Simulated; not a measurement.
# Calculated records

## Twisted Janus MoSSe/2H-WSe2 double bilayer, 21.79° (84 atoms): geometry optimisation

The cell holds 84 atoms: 14 Mo, 14 S, 42 Se and 14 W. Its edges and angles: a = 8.605 Å, b = 8.605 Å, c = 37.210 Å, α = 90.0°, β = 90.0°, γ = 120.0°. It derives from MoSeS and WSe2. Janus MoSSe (a = 3.22 A) under 2H-WSe2 (a = 3.285 A), double bilayer, commensurate cell of 7 unit cells a layer, twist 21.79 deg, both strained to the mean lattice constant; facing atoms 3.34, 3.3, 3.39 A apart; 14 A of vacuum; flat layers, displaced by a Gaussian of 0.01 A; then relaxed. Regions: layer 1, 21 atoms (7 Mo, 7 S and 7 Se); layer 2, 21 atoms (7 Mo, 7 S and 7 Se); layer 3, 21 atoms (7 W and 14 Se); layer 4, 21 atoms (7 W and 14 Se). Vacuum lies along c.

* method: Kohn-Sham DFT, PBE+D3(BJ), PAW (set soft_2, large core), plane waves
* program: unnamed code
* settings of one run: cutoff 420 eV, 1×1×1 k-mesh, Fermi-Dirac occupations, smearing width 0.025 eV
* cost: 3 runs, 6 min in all on 4 threads of Arm Neoverse V2, shared host (the runs of this entry)
* notes: One k-point samples the zone, so gaps and level spacings can miss the band edges. The program’s warnings: datasets by core. Spin–orbit coupling is left out, which matters for the levels of the heavy elements.
* energy change in the relaxation: -6.497 meV/atom
* r.m.s. displacement: 0.182 Å
* largest displacement: 0.31 Å
* free energy per atom: -3997.3711 eV/atom
* r.m.s. force component: 0.00213 eV/Å
* spacing of highest filled and lowest empty level: 0.5199 eV
* wall time of the 3 DFT runs: 6 min

Relaxation lowers the energy by 6.50 meV/atom and moves atoms by 0.18 Å r.m.s.; the r.m.s. force component goes from 0.25 to 0.0021 eV/Å, and the gap from 0.506 to 0.520 eV. By the final cutoffs no bond was broken or made. From the first step to the last the energy fell by 0.546 eV, and the largest move was 0.31 Å (Se12).

[Hosts, paths, dates, database ids (printed as entryN), source tags and the programs' standing remarks are cut or masked in the printed files.]
